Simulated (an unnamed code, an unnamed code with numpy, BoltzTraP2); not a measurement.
## Na3TeBr (invented, antiperovskite type): Seebeck coefficient, 300 K against p-type doping, fitted and tested on a withheld row

System: Na3TeBr (invented, antiperovskite type), 1 Br, 1 Te and 3 Na in the cell, space group Pm-3m. Cell as run: a = 5.828, b = 5.828, c = 5.828 Å, angles 90.0, 90.0, 90.0°, 5 atoms. From the study “Carriers in Na3TeBr (invented, antiperovskite type)”.

Method: DFT PBE, scalar-relativistic, plane waves, PAW (unnamed code). Settings shared by all rows: cutoff 420 eV. The valence top is 3-fold degenerate, so holes have several branches whose masses depend on direction. Spin–orbit coupling, left out here, would split a branch off, which lowers the hole density of states and the p-type Seebeck coefficient. Semilocal functionals usually give gaps that are too small, and light masses that are too light along with them. Spin–orbit coupling is left out, which can shift and split bands of the heavier elements. The structure was built on a prototype and is not known to exist; its stability against other structures was not tested.

Boltzmann transport in rigid bands with a constant relaxation time, without phonon drag. Mean of the diagonal.

Computed values, one withheld:

```csv
p-type doping (cm⁻³),"Seebeck coefficient, 300 K (μV/K)"
1.000e17,954.5
1.000e18,756.1
3.000e18,661.5
1.000e19,558.0
3.000e19,463.9
1.000e20,?
3.000e20,273.5
1.000e21,186.7
```

**Question.** Choose a law, fit it, and give the withheld Seebeck coefficient, 300 K (p-type doping = 1.000e20 cm⁻³).

**Law.** For a non-degenerate semiconductor the Seebeck coefficient moves by (k/e) ln 10 = 198 μV/K for each decade of carriers, a straight line in log10 n. Only rows with |S| over 200 μV/K (a picked bound, near the onset of degeneracy) and past any maximum of |S| are used. In symbols, S = c0 + c1 log10 n, with Seebeck coefficient, 300 K in μV/K.

**Fit.** Least squares on 6 rows: the means are 18.7385 for log10 n and 611.25 for the value; the sums about the means are Sxx = 7.27229 and Sxy = -1426.77. So c1 = Sxy/Sxx = -196.193 and c0 = 611.25 − c1 × 18.7385 = 4287.61.

```csv
p-type doping (cm⁻³),log10 n,computed,fit,computed − fit
1.000e17,17,954.5,952.33,2.17
1.000e18,18,756.1,756.14,-0.04
3.000e18,18.477,661.5,662.55,-1.05
1.000e19,19,558.0,559.94,-1.94
3.000e19,19.477,463.9,466.36,-2.46
3.000e20,20.477,273.5,270.17,3.33
```

The slope is -196 μV/K a decade, 99 % of the non-degenerate 198.

**Prediction.** At p-type doping = 1.000e20 cm⁻³, log10 n = 20, so the law predicts 363.75 μV/K. The computed value is 362.4 μV/K, 1.35 below the prediction (0.4 % of it). The row lies between fitted rows, so this is an interpolation. The miss is smaller than the rms residual of the fit, 2.11.

Measured cost of this study's runs, whether or not they are used above (unnamed code, PBE, Na3TeBr, 5 atoms, cutoff 420 eV), all on 4 threads of AMD EPYC 9R45 (Zen 5), shared host:

| run | k-mesh | dense mesh | runs | wall time |
| --- | --- | --- | --- | --- |
| SCF | 4×4×4 | – | 1 | 0.55 s |
| cell relaxation | 4×4×4 | – | 1 | 4.1 s |
| cell relaxation | 6×6×6 | – | 2 | 1.6 to 2.3 s each |
| SCF | 6×6×6 | – | 1 | 0.84 s |
| SCF, dense-mesh levels and bands, from a saved state | 6×6×6 | 8×8×8 | 1 | 2 s |
| SCF and states at listed k-points, from a saved state | 6×6×6 | – | 1 | 3 s |

[Launcher and loader lines and one remark on files are left out of these logs.]

[Logs are printed without paths, hosts, clocks, repeated set-up lines and the standing remarks that a program may print on its own settings, such as how far it seeks lower states.]

[Hosts, paths, dates, database ids (printed as entryN), source tags and the programs' standing remarks are cut or masked in the printed files.]
